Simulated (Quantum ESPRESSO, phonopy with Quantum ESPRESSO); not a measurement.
**TlSi (Pm-3m): two roads to the force constants**

Do displaced supercells give the phonons of TlSi (Pm-3m) that linear response gives?

Program: Quantum ESPRESSO 7.5. Level of theory: DFT LDA, scalar-relativistic, plane waves, JTH PAW pseudopotentials. Results are calculated unless marked as measured.

The structure was built from a prototype and need not be the compound's stable phase.

## 1. Starting point

Symmetry: Pm-3m, No. 221, cubic system. The conventional cell has a = 3.471 Å, b = 3.471 Å, c = 3.471 Å, α = 90.00°, β = 90.00°, γ = 90.00°. Nearest to Si lie 8 Tl at 3.01 Å. Nearest to Tl lie 8 Si at 3.01 Å. Farther neighbours are not listed.

## 2. A probe with smearing

A cheap run with smearing and empty bands tells whether the crystal has a gap, which decides between fixed occupations and smearing later on.

The input, probe.in:

```
&CONTROL
  calculation = 'scf'
  prefix      = 'x'
  outdir      = './tmp'
  pseudo_dir  = './pseudo'
  tprnfor     = .true.
  tstress     = .true.
  verbosity   = 'high'
/
&SYSTEM
  ibrav       = 1
  celldm(1)   = 6.5582952
  nat         = 2
  ntyp        = 2
  ecutwfc     = 40.0
  ecutrho     = 200.0
  occupations = 'smearing'
  smearing    = 'gaussian'
  degauss     = 0.01
/
&ELECTRONS
  conv_thr         = 1.0d-07
  mixing_beta      = 0.7
  electron_maxstep = 100
/
ATOMIC_SPECIES
 Si     28.0850  Si.upf
 Tl    204.3800  Tl.upf
ATOMIC_POSITIONS crystal
 Si     0.000000000   0.000000000   0.000000000
 Tl     0.500000000   0.500000000   0.500000000
K_POINTS automatic
 6 6 6 0 0 0
```

The run is started by

```bash
$ OMP_NUM_THREADS=1 mpirun -n 4 pw.x -nk 4 -in probe.in > probe.out
```

Log:

```text
[banners, grids, parts of the stress and lines that vanish by symmetry left out]
Program PWSCF v.7.5
     file Si.upf: wavefunction(s)  0S 0P renormalized
     file Tl.upf: wavefunction(s)  0S 6P 0P 5D 0D renormalized
[...]
kinetic-energy cutoff     =      40.0000  Ry
     charge density cutoff     =     200.0000  Ry
     scf convergence threshold =      1.0E-07
[...]
Exchange-correlation= SLA PW NOGX NOGC
                           (   1   4   0   0   0   0   0)
[...]
48 Sym. Ops., with inversion, found
[...]
(     0          1          0      )
                  (     0          0          1      )
[...]
(  0.0000000  1.0000000  0.0000000 )
                  (  0.0000000  0.0000000  1.0000000 )
[...]
(     0         -1          0      )
                  (     0          0          1      )
[...]
(  0.0000000 -1.0000000  0.0000000 )
[...]
(     0          0          1      )
                  (     1          0          0      )
[...]
( -1.0000000  0.0000000  0.0000000 )
                  (  0.0000000  1.0000000  0.0000000 )
[...]
number of k points=    20  Gaussian smearing, width (Ry)=  0.0100
[...]
End of self-consistent calculation
[...]
the Fermi energy is    10.3225 ev
!    total energy              =    -859.48364489 Ry
[...]
convergence has been achieved in   7 iterations
[...]
atom    1 type  1   force =     0.00000000    0.00000000    0.00000000
     atom    2 type  2   force =     0.00000000    0.00000000    0.00000000
[...]
Total force =     0.000000     Total SCF correction =     0.000000
[...]
total   stress  (Ry/bohr**3)                   (kbar)     P=       18.12
[...]
XML data file, charge density, pseudopotentials, collected wavefunctions

   JOB DONE.
```

Elapsed: 2.9 s, on 4 MPI ranks of Arm Neoverse V1, shared host; 11 s of CPU time.

This step gave:

```
volume per atom   : 20.90 Å³
pressure          : 1.812 GPa
gap on the k-mesh : 0 eV
```

No gap opens on this mesh, so smearing is kept; the start stands at 1.8 GPa.

## 3. Relaxing the cell and atoms

The relaxation runs at a cutoff a fifth above that of the response, since stress converges more slowly with the basis than frequencies do. Forces and stress are brought to rest with tight thresholds.

The input, relax.in:

```
&CONTROL
  calculation   = 'vc-relax'
  prefix        = 'x'
  outdir        = './tmp'
  pseudo_dir    = './pseudo'
  tprnfor       = .true.
  tstress       = .true.
  forc_conv_thr = 2.0d-05
  etot_conv_thr = 1.0d-07
  nstep         = 40
/
&SYSTEM
  ibrav       = 1
  celldm(1)   = 6.5582952
  nat         = 2
  ntyp        = 2
  ecutwfc     = 48
  ecutrho     = 240.0
  occupations = 'smearing'
  smearing    = 'mv'
  degauss     = 0.02
/
&ELECTRONS
  conv_thr         = 1.0d-11
  mixing_beta      = 0.7
  electron_maxstep = 100
/
&IONS
/
&CELL
  press_conv_thr = 0.2
/
ATOMIC_SPECIES
 Si     28.0850  Si.upf
 Tl    204.3800  Tl.upf
ATOMIC_POSITIONS crystal
 Si     0.000000000   0.000000000   0.000000000
 Tl     0.500000000   0.500000000   0.500000000
K_POINTS automatic
 10 10 10 0 0 0
```

The run is started by

```bash
$ OMP_NUM_THREADS=1 mpirun -n 4 pw.x -nk 4 -in relax.in > relax.out
```

Log:

```text
[banners, grids, parts of the stress and lines that vanish by symmetry left out]
[banner, memory and clock lines left out]
Program PWSCF v.7.5

[...]
kinetic-energy cutoff     =      48.0000  Ry
     charge density cutoff     =     240.0000  Ry
     scf convergence threshold =      1.0E-11
[...]
energy convergence thresh.=      1.0E-07
     force convergence thresh. =      2.0E-05
     press convergence thresh. =      2.0E-01
     Exchange-correlation= SLA PW NOGX NOGC
                           (   1   4   0   0   0   0   0)
[...]
48 Sym. Ops., with inversion, found
[...]
number of k points=    56  Marzari-Vanderbilt smearing, width (Ry)=  0.0200
[...]
c_bands:  1 eigenvalues not converged
     c_bands:  2 eigenvalues not converged
[...]
End of self-consistent calculation
[...]
the Fermi energy is    10.1740 ev
!    total energy              =    -859.48866538 Ry
[...]
convergence has been achieved in  10 iterations
[...]
atom    1 type  1   force =     0.00000000    0.00000000    0.00000000
     atom    2 type  2   force =     0.00000000    0.00000000    0.00000000
     Total force =     0.000000     Total SCF correction =     0.000000
[...]
total   stress  (Ry/bohr**3)                   (kbar)     P=       19.40
[...]
number of bfgs steps    =   0
[...]
CELL_PARAMETERS (alat=  6.55829520)
[...]
ATOMIC_POSITIONS (crystal)
Si               0.0000000000        0.0000000000        0.0000000000
Tl               0.5000000000        0.5000000000        0.5000000000
[...]
New effective cutoffs (rho, wfc):  237.99   47.68
[...]
c_bands:  4 eigenvalues not converged
     c_bands:  3 eigenvalues not converged
[...]
End of self-consistent calculation
[...]
the Fermi energy is    10.0266 ev
!    total energy              =    -859.48897044 Ry
[...]
convergence has been achieved in  17 iterations
[...]
atom    1 type  1   force =     0.00000000    0.00000000    0.00000000
     atom    2 type  2   force =     0.00000000    0.00000000    0.00000000
     Total force =     0.000000     Total SCF correction =     0.000000
[...]
total   stress  (Ry/bohr**3)                   (kbar)     P=       12.71
[...]
number of bfgs steps    =   1
[...]
CELL_PARAMETERS (alat=  6.55829520)
[...]
ATOMIC_POSITIONS (crystal)
Si               0.0000000000        0.0000000000        0.0000000000
Tl               0.5000000000        0.5000000000        0.5000000000
[...]
New effective cutoffs (rho, wfc):  236.28   47.34
[...]
End of self-consistent calculation
[...]
the Fermi energy is     9.8666 ev
!    total energy              =    -859.48916555 Ry
[...]
convergence has been achieved in  21 iterations
[...]
atom    1 type  1   force =     0.00000000    0.00000000    0.00000000
     atom    2 type  2   force =     0.00000000    0.00000000    0.00000000
     Total force =     0.000000     Total SCF correction =     0.000000
[...]
total   stress  (Ry/bohr**3)                   (kbar)     P=        5.83
[...]
number of bfgs steps    =   2
[...]
CELL_PARAMETERS (alat=  6.55829520)
[...]
ATOMIC_POSITIONS (crystal)
[...]
New effective cutoffs (rho, wfc):  234.82   47.05
[...]
End of self-consistent calculation
[...]
the Fermi energy is     9.7309 ev
!    total energy              =    -859.48922001 Ry
[...]
convergence has been achieved in  19 iterations
[...]
atom    1 type  1   force =     0.00000000    0.00000000    0.00000000
     atom    2 type  2   force =     0.00000000    0.00000000    0.00000000
     Total force =     0.000000     Total SCF correction =     0.000000
[...]
total   stress  (Ry/bohr**3)                   (kbar)     P=        0.19
[...]
number of bfgs steps    =   3
[...]
CELL_PARAMETERS (alat=  6.55829520)
[...]
ATOMIC_POSITIONS (crystal)
[...]
New effective cutoffs (rho, wfc):  234.77   47.04
[...]
End of self-consistent calculation
[...]
the Fermi energy is     9.7264 ev
!    total energy              =    -859.48922007 Ry
[...]
convergence has been achieved in  17 iterations
[...]
atom    1 type  1   force =     0.00000000    0.00000000    0.00000000
     atom    2 type  2   force =     0.00000000    0.00000000    0.00000000
     Total force =     0.000000     Total SCF correction =     0.000000
[...]
total   stress  (Ry/bohr**3)                   (kbar)     P=        0.01
[...]
bfgs converged in   5 scf cycles and   4 bfgs steps
[...]
End of BFGS Geometry Optimization
     Final enthalpy           =    -859.4892200738 Ry
     File ./tmp/x.bfgs deleted, as requested
[...]
CELL_PARAMETERS (alat=  6.55829520)
[...]
ATOMIC_POSITIONS (crystal)
Si               0.0000000000        0.0000000000        0.0000000000
Tl               0.5000000000        0.5000000000        0.5000000000
[...]
Final scf calculation at the relaxed structure.
[...]
kinetic-energy cutoff     =      48.0000  Ry
     charge density cutoff     =     240.0000  Ry
     scf convergence threshold =      1.0E-13
[...]
press convergence thresh. =      2.0E-01
     Exchange-correlation= SLA PW NOGX NOGC
                           (   1   4   0   0   0   0   0)
[...]
48 Sym. Ops., with inversion, found
[...]
number of k points=    56  Marzari-Vanderbilt smearing, width (Ry)=  0.0200
[...]
c_bands:  2 eigenvalues not converged
     c_bands:  3 eigenvalues not converged
[...]
End of self-consistent calculation
[...]
the Fermi energy is     9.7264 ev
!    total energy              =    -859.48934129 Ry
[...]
convergence has been achieved in  15 iterations
[...]
atom    1 type  1   force =     0.00000000    0.00000000    0.00000000
     atom    2 type  2   force =     0.00000000    0.00000000    0.00000000
     Total force =     0.000000     Total SCF correction =     0.000000
[...]
total   stress  (Ry/bohr**3)                   (kbar)     P=       -0.67
[...]
XML data file, charge density, pseudopotentials, collected wavefunctions
```

Run time: 54 s. Hardware: 4 MPI ranks.

The steps of the relaxation:

```tsv
step	energy less that of the first step (eV)	largest force (eV/Å)	pressure (GPa)	volume (Å³)
1	0.0000	0.0000	1.94	41.80
2	-0.0042	0.0000	1.27	42.21
3	-0.0068	0.0000	0.58	42.67
4	-0.0075	0.0000	0.02	43.07
5	-0.0075	0.0000	0.00	43.09
6	-0.0092	0.0000	-0.07	43.09
```

```tsv
conventional cell, symmetrised	before	after	change
a (Å)	3.471	3.506	+1.0 %
b (Å)	3.471	3.506	+1.0 %
c (Å)	3.471	3.506	+1.0 %
volume (Å³/atom)	20.90	21.54	+3.1 %
```

The relaxed structure:

```cif
data_structure
_symmetry_space_group_name_H-M 'P 1'
_symmetry_Int_Tables_number 1
_cell_length_a 3.5057
_cell_length_b 3.5057
_cell_length_c 3.5057
_cell_angle_alpha 90.000
_cell_angle_beta 90.000
_cell_angle_gamma 90.000
_cell_volume 43.09
loop_
_atom_site_label
_atom_site_type_symbol
_atom_site_fract_x
_atom_site_fract_y
_atom_site_fract_z
_atom_site_occupancy
Si1 Si 0.00000 0.00000 0.00000 1
Tl2 Tl 0.50000 0.50000 0.50000 1
```

The last row of the table of steps is pw.x's closing run on a basis chosen anew for the final cell, so its energy can jump.

Read from the output:

```
volume per atom : 21.54 Å³
pressure        : -0.067 GPa
```

The volume changes by +3.1 % from the cell with which this run began.

## 4. Self-consistent run for the response

The response is built on this ground state, so it is converged far tighter than an energy would need. Smearing stays on, as the first look found no gap above 0.3 eV.

The input, scf.in:

```
&CONTROL
  calculation = 'scf'
  prefix      = 'x'
  outdir      = './tmp'
  pseudo_dir  = './pseudo'
  tprnfor     = .true.
  tstress     = .true.
/
&SYSTEM
  ibrav       = 1
  celldm(1)   = 6.62482226
  nat         = 2
  ntyp        = 2
  ecutwfc     = 40.0
  ecutrho     = 200.0
  occupations = 'smearing'
  smearing    = 'mv'
  degauss     = 0.02
/
&ELECTRONS
  conv_thr         = 1.0d-12
  mixing_beta      = 0.7
  electron_maxstep = 100
/
ATOMIC_SPECIES
 Si     28.0850  Si.upf
 Tl    204.3800  Tl.upf
ATOMIC_POSITIONS crystal
 Si     0.000000000   0.000000000   0.000000000
 Tl     0.500000000   0.500000000   0.500000000
K_POINTS automatic
 10 10 10 0 0 0
```

The run is started by

```bash
$ OMP_NUM_THREADS=1 mpirun -n 4 pw.x -nk 4 -in scf.in > scf.out
```

Log:

```text
[banners, grids, parts of the stress and lines that vanish by symmetry left out]
[banner, memory and clock lines left out]
Program PWSCF v.7.5

[...]
kinetic-energy cutoff     =      40.0000  Ry
     charge density cutoff     =     200.0000  Ry
     scf convergence threshold =      1.0E-12
[...]
Exchange-correlation= SLA PW NOGX NOGC
                           (   1   4   0   0   0   0   0)
[...]
48 Sym. Ops., with inversion, found
[...]
number of k points=    56  Marzari-Vanderbilt smearing, width (Ry)=  0.0200
[...]
End of self-consistent calculation
[...]
the Fermi energy is     9.7264 ev
!    total energy              =    -859.48881105 Ry
[...]
convergence has been achieved in  11 iterations
[...]
atom    1 type  1   force =     0.00000000    0.00000000    0.00000000
     atom    2 type  2   force =     0.00000000    0.00000000    0.00000000
     Total force =     0.000000     Total SCF correction =     0.000000
[...]
total   stress  (Ry/bohr**3)                   (kbar)     P=       -1.43
[...]
XML data file, charge density, pseudopotentials, collected wavefunctions
```

The job ended after 7.8 s (4 MPI ranks; 31 s of CPU time).

Read from the output:

| Property | Result |
| --- | --- |
| pressure | -0.143 GPa |

The cell stands at -0.14 GPa, close enough for phonons.

(Part 1 of 4 ends here.)

[Host names and launcher messages were left out of these logs when they were recorded.]

[Logs are printed without paths, hosts, clocks, repeated set-up lines and the standing remarks that a program may print on its own settings, such as how far it seeks lower states.]

[Hosts, paths, dates, database ids (printed as entryN), source tags and the programs' standing remarks are cut or masked in the printed files.]
